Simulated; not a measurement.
## Phonon-limited resistivity of ReW in the B2 ordering

The plan: relax ReW in the B2 ordering, check its phonons, and, if the lattice is stable, compute its Eliashberg function and ρ(T).

Program: an electronic-structure code. Level of theory: DFT PBE, scalar-relativistic, plane waves, PAW; PAW set soft_1. Results are calculated unless marked as measured.

The structure was built from a prototype and need not be the compound's stable phase.

**1. The starting structure**

It takes space group Pm-3m (No. 221, cubic). The conventional cell has a = 3.124 Å, b = 3.124 Å, c = 3.124 Å, α = 90.00°, β = 90.00°, γ = 90.00°. Re has 8 W at 2.71 Å nearest. Nearest to W lie 8 Re at 2.71 Å. Farther neighbours are not listed.

As a file:

```cif
data_structure
_symmetry_space_group_name_H-M 'Pm-3m'
_symmetry_Int_Tables_number 221
_cell_length_a 3.1237
_cell_length_b 3.1237
_cell_length_c 3.1237
_cell_angle_alpha 90.000
_cell_angle_beta 90.000
_cell_angle_gamma 90.000
_cell_volume 30.48
loop_
_atom_site_label
_atom_site_type_symbol
_atom_site_symmetry_multiplicity
_atom_site_Wyckoff_symbol
_atom_site_fract_x
_atom_site_fract_y
_atom_site_fract_z
_atom_site_occupancy
Re1 Re 1 a 0.00000 0.00000 0.00000 1
W1 W 1 b 0.50000 0.50000 0.50000 1
```

**2. Relaxation**

The structure is brought to rest under this functional.

The input, input.yaml:

```yaml
crystal:
  lattice:
    - [3.12372, 0.0, 0.0]
    - [0.0, 3.12372, 0.0]
    - [0.0, 0.0, 3.12372]
  atoms:
    - { symbol: Re, position: [0.0, 0.0, 0.0] }
    - { symbol: W, position: [0.5, 0.5, 0.5] }
kpoints:
  mp_grid: { grid: [10, 10, 10] }
hamiltonian:
  xc: pbe
  pseudopotentials: { kind: paw, paw: { folder: soft_1 } }
scf:
  occupations: { method: gaussian, width: 0.1 }
output:
  forces: true
  stress: true
  eigenvalues: true
  write_density: true
  write_potential: true
  elf: true
  volumetric_format: npy
relax:
  adjacent_minimum: "off"
  f_tol: 0.005
  max_steps: 80
  cell: { stress_tol: 0.05 }
```

On the command line:

```sh
> dft run input.yaml --threads 4 --pin off --max-ram 12288MiB --backend cpu --events-out ev --progress --plain --runs-dir out
```

Numbers of over 12 decimals in the logs are rounded to 6 here.

The log of the run:

```text
[the first part of the log is left out]
  E_hartree    = 508.475449
  E_xc         = -623.700722
  E_vxc        = -520.700736  (∫ρ·V_xc dr)
  E_paw        = -17282.323155  (= ΣΔE_a)
  E_vpaw       = -313.812738  (= ΣTr[D̂ρ^β])
  E_aug_tail   = 0.000205  (compensation charges beyond the density's cutoff)
  E_ewald      = -3503.401685
  E_smearing   = -0.010791  (= −TS)
  E_closure    = -0.000000  (closes the sum)
  Σ components = -21255.027769   (vs F -21255.027769, Δ=0.00e0)
--- Forces (eV/Å), atoms counted from 1 ---
  atom   1  Re    -0.00000000    -0.00000000    -0.00000000
  atom   2  W     -0.00000000     0.00000000     0.00000000
  max |Σ_I F_I| component: 6.25e-30 eV/Å
--- Stress (GPa, compression-positive) ---
       -0.030542       0.000000      -0.000000
       -0.000000      -0.030542       0.000000
       -0.000000       0.000000      -0.030542
  P = ⅓ Tr σ = -0.0305 GPa (-0.305 kbar)
--- Band table (eV; the first three rows and the last of 56) ---
  k-point 0: bands = ["-57.2530", "-51.2146", "-19.0745", "-19.0745", "-19.0745", "-15.2842", "-15.2842", "-15.2842", "13.0534", "16.7970", "16.7970", "21.1556", "21.1556", "21.1556", "24.6202", "24.6202", "27.4412", "27.4412", "27.4412"]
  k-point 1: bands = ["-57.2523", "-51.2139", "-19.0875", "-19.0697", "-19.0697", "-15.3136", "-15.2876", "-15.2876", "13.2939", "16.9214", "16.9861", "21.1354", "21.1354", "21.2626", "24.2781", "24.7396", "26.5626", "26.5626", "27.2171"]
  k-point 2: bands = ["-57.2504", "-51.2121", "-19.1213", "-19.0570", "-19.0570", "-15.3900", "-15.2968", "-15.2968", "13.9855", "17.2913", "17.4771", "21.1101", "21.1101", "21.5782", "23.3885", "25.0586", "25.1197", "25.1197", "26.6085"]
  k-point 55: bands = ["-57.2329", "-51.1879", "-19.1788", "-19.1788", "-19.1788", "-15.5388", "-15.5388", "-15.5388", "19.4524", "19.4524", "19.4524", "19.7331", "19.7331", "19.7331", "24.8930", "24.8930", "26.2589", "26.2589", "28.7789"]
--- Relaxed structure (4 steps of the walk, 3 accepted, 1 SCFs on fresh bases) ---
  F+E_penalty+E_count = -21255.02776907 eV   max|allowed force component| = 3.188e-30 eV/Å   (the final SCF, on the basis selected at the relaxed cell)
  cell:  # Å, volume = 31.1666 Å³
    - [3.146998, 0, 0]
    - [0, 3.146998, 0]
    - [0, 0, 3.146998]
  atoms:
    - { symbol: Re, position: [0, 0, 0] }
    - { symbol: W, position: [0.5, 0.5, 0.5] }
```

Wall time 3 s (4 threads of Arm Neoverse V2, shared host); peak memory 0.34 GiB.

Step by step:

| step | energy less that of the first step (eV) | largest force component (eV/Å) | pressure (GPa) | volume (Å³) |
| --- | --- | --- | --- | --- |
| 1 | 0.0000 | 0.0000 | 7.71 | 30.48 |
| 2 | 0.0866 | 0.0000 | -16.70 | 33.01 |
| 3 | -0.0155 | 0.0000 | -0.75 | 31.23 |
| 4 | -0.0157 | 0.0000 | -0.03 | 31.17 |
| 5 | -0.0162 | 0.0000 | -0.03 | 31.17 |

The log counts 1 steps on a newly chosen plane-wave basis, not all of them marked here; energy and pressure can jump at such steps. Relaxation step 2 was tried and not accepted.

| conventional cell, symmetrised | before | after | change |
| --- | --- | --- | --- |
| a (Å) | 3.124 | 3.147 | +0.7 % |
| b (Å) | 3.124 | 3.147 | +0.7 % |
| c (Å) | 3.124 | 3.147 | +0.7 % |
| volume (Å³/atom) | 15.24 | 15.58 | +2.3 % |

Final coordinates:

```cif
data_structure
_symmetry_space_group_name_H-M 'P 1'
_symmetry_Int_Tables_number 1
_cell_length_a 3.1470
_cell_length_b 3.1470
_cell_length_c 3.1470
_cell_angle_alpha 90.000
_cell_angle_beta 90.000
_cell_angle_gamma 90.000
_cell_volume 31.17
loop_
_atom_site_label
_atom_site_type_symbol
_atom_site_fract_x
_atom_site_fract_y
_atom_site_fract_z
_atom_site_occupancy
Re1 Re 0.00000 0.00000 0.00000 1
W2 W 0.50000 0.50000 0.50000 1
```

This step gave:

```
pressure          : -0.03054 GPa
volume per atom   : 15.58 Å³/atom
metallic on mesh  : yes
gap on the k-mesh : 0 eV
```

ELF in the ac plane at fractional y = 0.500, with atoms of W within 0.2 Å of it. It is the smooth field of the valence electrons, not physical close to the nuclei.

Ten even steps from '_' (0.00) to '@' (0.71):
```
++++******++====--====++******++
********++==--::::::--==++******
******++--::::::::::::::--++****
****++------++******++------++**
**++==::--**%%@@@@@@%%**--::==++
++==--::++%%@@@@##@@@@%%++::--==
++==::::**@@@@++::++@@@@**::::==
==--::::**@@##::__::##@@**::::--
++==::::**@@@@++::++@@@@**::::==
++==--::++%%@@@@##@@@@%%++::--==
**++==::--**%%@@@@@@%%**--::==++
****++------++******++------++**
******++--::::::::::::::--++****
********++==--::::::--==++******
++++******++====--====++******++
++++********++++==++++********++
```
Columns run along a (3.1 Å), rows up along c (3.1 Å). Atoms in or near the plane, at fractional coordinates: W at (0.50, 0.50).

Electrostatic potential energy in the ac plane at fractional y = 0.500, with atoms of W within 0.2 Å of it. With pseudopotentials it is smooth inside the atoms' cores, unlike the true potential.

Ten even steps from '0' (-24 eV) to '9' (24 eV):
```
9999999999999999
9999998888899999
9999987666789999
9999864323468999
9998631000136899
9987410000014789
9986300000003689
9986200000002689
9986300000003689
9987410000014789
9998631000136899
9999864323468999
9999987666789999
9999998888899999
9999999999999999
9999999999999999
```
Columns run along a (3.1 Å; values clipped at the 3rd and 97th percentile), rows up along c (3.1 Å). Atoms in or near the plane, at fractional coordinates: W at (0.50, 0.50).

Valence density in the ac plane at fractional y = 0.500, with atoms of W within 0.2 Å of it. It is the smooth field of the valence electrons, not physical close to the nuclei.

Values in e/Å³, 16 rows by 16 columns:
```
0.3 0.3 0.3 0.3 0.3 0.3 0.3 0.3 0.3 0.3 0.3 0.3 0.3 0.3 0.3 0.3
0.3 0.3 0.3 0.3 0.3 0.3 0.3 0.3 0.3 0.3 0.3 0.3 0.3 0.3 0.3 0.3
0.3 0.3 0.3 0.3 0.4 0.4 0.5 0.6 0.6 0.6 0.5 0.4 0.4 0.3 0.3 0.3
0.3 0.3 0.3 0.4 0.5 0.7 1.1 1.5 1.6 1.5 1.1 0.7 0.5 0.4 0.3 0.3
0.3 0.3 0.3 0.4 0.7 1.4 2.5 3.4 3.7 3.4 2.5 1.4 0.7 0.4 0.3 0.3
0.3 0.3 0.3 0.5 1.1 2.5 4.3 5.3 5.6 5.3 4.3 2.5 1.1 0.5 0.3 0.3
0.3 0.3 0.3 0.6 1.5 3.4 5.3 5.8 5.6 5.8 5.3 3.4 1.5 0.6 0.3 0.3
0.3 0.3 0.3 0.6 1.6 3.7 5.6 5.6 5.0 5.6 5.6 3.7 1.6 0.6 0.3 0.3
0.3 0.3 0.3 0.6 1.5 3.4 5.3 5.8 5.6 5.8 5.3 3.4 1.5 0.6 0.3 0.3
0.3 0.3 0.3 0.5 1.1 2.5 4.3 5.3 5.6 5.3 4.3 2.5 1.1 0.5 0.3 0.3
0.3 0.3 0.3 0.4 0.7 1.4 2.5 3.4 3.7 3.4 2.5 1.4 0.7 0.4 0.3 0.3
0.3 0.3 0.3 0.4 0.5 0.7 1.1 1.5 1.6 1.5 1.1 0.7 0.5 0.4 0.3 0.3
0.3 0.3 0.3 0.3 0.4 0.4 0.5 0.6 0.6 0.6 0.5 0.4 0.4 0.3 0.3 0.3
0.3 0.3 0.3 0.3 0.3 0.3 0.3 0.3 0.3 0.3 0.3 0.3 0.3 0.3 0.3 0.3
0.3 0.3 0.3 0.3 0.3 0.3 0.3 0.3 0.3 0.3 0.3 0.3 0.3 0.3 0.3 0.3
0.3 0.3 0.3 0.3 0.3 0.3 0.3 0.3 0.3 0.3 0.3 0.3 0.3 0.3 0.3 0.3
```
Columns run along a (3.1 Å), rows up along c (3.1 Å). Atoms in or near the plane, at fractional coordinates: W at (0.50, 0.50).

The largest force is now zero by symmetry and the largest stress component 0.031 GPa, small enough for phonons.

**3. Coupling and resistivity: q 2×2×2, k 8×8×8, scattering 12×12×12**

Phonons, couplings and the Boltzmann equation in one run.

The input, input.yaml:

```yaml
crystal:
  lattice:
    - [3.1469982726, 0.0, 0.0]
    - [0.0, 3.1469982726, 0.0]
    - [0.0, 0.0, 3.1469982726]
  atoms:
    - { symbol: Re, position: [0.0, 0.0, 0.0] }
    - { symbol: W, position: [0.5, 0.5, 0.5] }
kpoints:
  mp_grid: { grid: [8, 8, 8] }
hamiltonian:
  xc: pbe
  pseudopotentials: { kind: paw, paw: { folder: soft_1 } }
scf:
  occupations: { method: methfessel_paxton, width: 0.2 }
output:
  eigenvalues: true
phonons:
  method: dfpt
  qmesh: [2, 2, 2]
  temperatures: { t_max: 1000, t_step: 50 }
  qpath:
    path:
      - [[0.0, 0.0, 0.0], [0.0, 0.5, 0.0], [0.5, 0.5, 0.0], [0.0, 0.0, 0.0], [0.5, 0.5, 0.5], [0.0, 0.5, 0.0]]
      - [[0.5, 0.5, 0.5], [0.5, 0.5, 0.0]]
    npoints: 10
  electrical_resistivity:
    mesh: [12, 12, 12]
    temperatures: [20.0, 50.0, 77.0, 100.0, 150.0, 200.0, 300.0, 400.0, 600.0, 800.0]
```

The log of the run:

```text
[the first part of the log is left out]
  E_nonlocal   = 54.727227
  E_hartree    = 508.471175
  E_xc         = -623.691451
  E_vxc        = -520.690196  (∫ρ·V_xc dr)
  E_paw        = -17282.324416  (= ΣΔE_a)
  E_vpaw       = -313.813118  (= ΣTr[D̂ρ^β])
  E_aug_tail   = 0.000205  (compensation charges beyond the density's cutoff)
  E_ewald      = -3503.401685
  E_smearing   = -0.007588  (= −TS)
  E_closure    = 0.000000  (closes the sum)
  Σ components = -21255.025862   (vs F -21255.025862, Δ=0.00e0)
--- Band table (eV; the first three rows and the last of 35) ---
  k-point 0: bands = ["-57.2515", "-51.2159", "-19.0733", "-19.0733", "-19.0733", "-15.2855", "-15.2855", "-15.2855", "13.0534", "16.7974", "16.7974", "21.1549", "21.1549", "21.1549", "24.6204", "24.6204", "27.4403", "27.4403", "27.4403"]
  k-point 1: bands = ["-57.2504", "-51.2149", "-19.0932", "-19.0659", "-19.0659", "-15.3305", "-15.2908", "-15.2908", "13.4271", "16.9914", "17.0874", "21.1262", "21.1262", "21.3217", "24.0971", "24.8043", "26.2064", "26.2064", "27.0952"]
  k-point 2: bands = ["-57.2477", "-51.2124", "-19.1408", "-19.0480", "-19.0480", "-15.4382", "-15.3039", "-15.3039", "14.4743", "17.5658", "17.7637", "21.1197", "21.1197", "21.8086", "22.8228", "24.4377", "24.4377", "25.2506", "26.2043"]
  k-point 34: bands = ["-57.2314", "-51.1893", "-19.1776", "-19.1776", "-19.1776", "-15.5401", "-15.5401", "-15.5401", "19.4524", "19.4524", "19.4524", "19.7325", "19.7325", "19.7325", "24.8945", "24.8945", "26.2579", "26.2579", "28.7787"]
--- Phonons (Γ-DFPT): 2 representative perturbations + reference (Σ response iterations 8) ---
  ASR residual: 7.907e-5 → 0.000e0 eV/Å²; symmetrization residual: 9.057e-8 eV/Å²
  ASR residual per site (eV/Å²): 4.40e-5 7.91e-5
  Γ frequencies (cm⁻¹): -76.31 -76.31 -76.31 0.00 0.00 0.00
--- Phonons (arbitrary-q DFPT): 4 irreducible q on the 2×2×2 mesh ---
  q = [0.0000, 0.0000, 0.0000] (star 1, of the zone-centre solve; hermiticity 9.14e-8, symmetrization 1.84e-12): -76.31 -76.31 -76.31 -0.00 -0.00 -0.00
  q = [0.0000, 0.0000, -0.5000] (star 3, 4 solved perturbations in 400 linear systems a pass and spin channel, the states on 125 of 512 k-point pairs; hermiticity 2.46e-14, symmetrization 2.76e-13): 101.17 101.17 125.40 125.40 127.23 145.93
  q = [0.0000, -0.5000, -0.5000] (star 3, 4 solved perturbations in 400 linear systems a pass and spin channel, the states on 125 of 512 k-point pairs; hermiticity 4.69e-9, symmetrization 9.15e-14): 83.93 92.63 92.63 94.02 194.12 194.12
  q = [-0.5000, -0.5000, -0.5000] (star 1, 2 solved perturbations on 75 of 512 k-point pairs; hermiticity 5.98e-14, symmetrization 8.32e-13): 134.60 134.60 134.60 138.38 138.38 138.38
  sum rule: each row above includes the acoustic sum rule's correction from the zone centre's row sums; it moved no ω² by more than (0.34 cm⁻¹)²
  mesh force constants: q→R imaginary residual 2.87e-17; ASR residual 7.907e-5 → 0.000e0 eV/Å²; symmetrization residual 1.243e-14 eV/Å²
  interpolated dispersion: 62 rows × 6 modes
  density of states and harmonic sums: on the 20×20×20 q-mesh, interpolated from the force constants of a 2×2×2 supercell (no non-analytic term)
  largest difference from the sums on the solved wave vectors: F 1.45e-1 eV, S 1.99e-4 and C_V 5.46e-5 eV/K
  zero-point energy: 0.042059 eV/cell   skipped modes (ω ≤ 0): 56, of them read as no rigid motion or as one in doubt: 53 (1.246e-1 modes/cell left out, lowest -76.31 cm⁻¹)   left out of the sums: 2.08e-2 of the cell's modes: C_V's classical limit lies that fraction below 3 k_B per atom; for a crystal, a wire or a layer, F and S can be off by more, and a phonons.interpolated_qmesh denser along its periods is the remedy for the sampling
Error: electrical resistivity: the mode of lowest frequency at the wavevector [0.0000, 0.0000, 0.0000] is imaginary, -76.31 cm⁻¹ (written negative): the force constants describe an unstable lattice; relax the structure, enlarge phonons.supercell (under dfpt, kpoints.mp_grid), or, with a block electrical_resistivity or superconductivity, name a file of force constants under which the crystal is stable (phonons.electron_phonon_force_constants)
The harmonic force constants that this run solved are whole in <dir>
```

Run time: 21 s. Hardware: 4 threads; peak memory 0.54 GiB.

The run ended with an error.

The program's message: “electrical resistivity: the mode of lowest frequency at the wavevector [0.0000, 0.0000, 0.0000] is imaginary, -76.31 cm⁻¹ (written negative): the force constants describe an unstable lattice; relax th …”

The run stops because a mode is imaginary on the scattering mesh, where no scattering rate is defined; denser k meshes, other smearings and, between solved wavevectors, finer q meshes show whether the instability is real.

(Part 1 of 2 ends here.)

[Logs are printed without paths, hosts, clocks, repeated set-up lines and the standing remarks that a program may print on its own settings, such as how far it seeks lower states.]

[Hosts, paths, dates, database ids (printed as entryN), source tags and the programs' standing remarks are cut or masked in the printed files.]
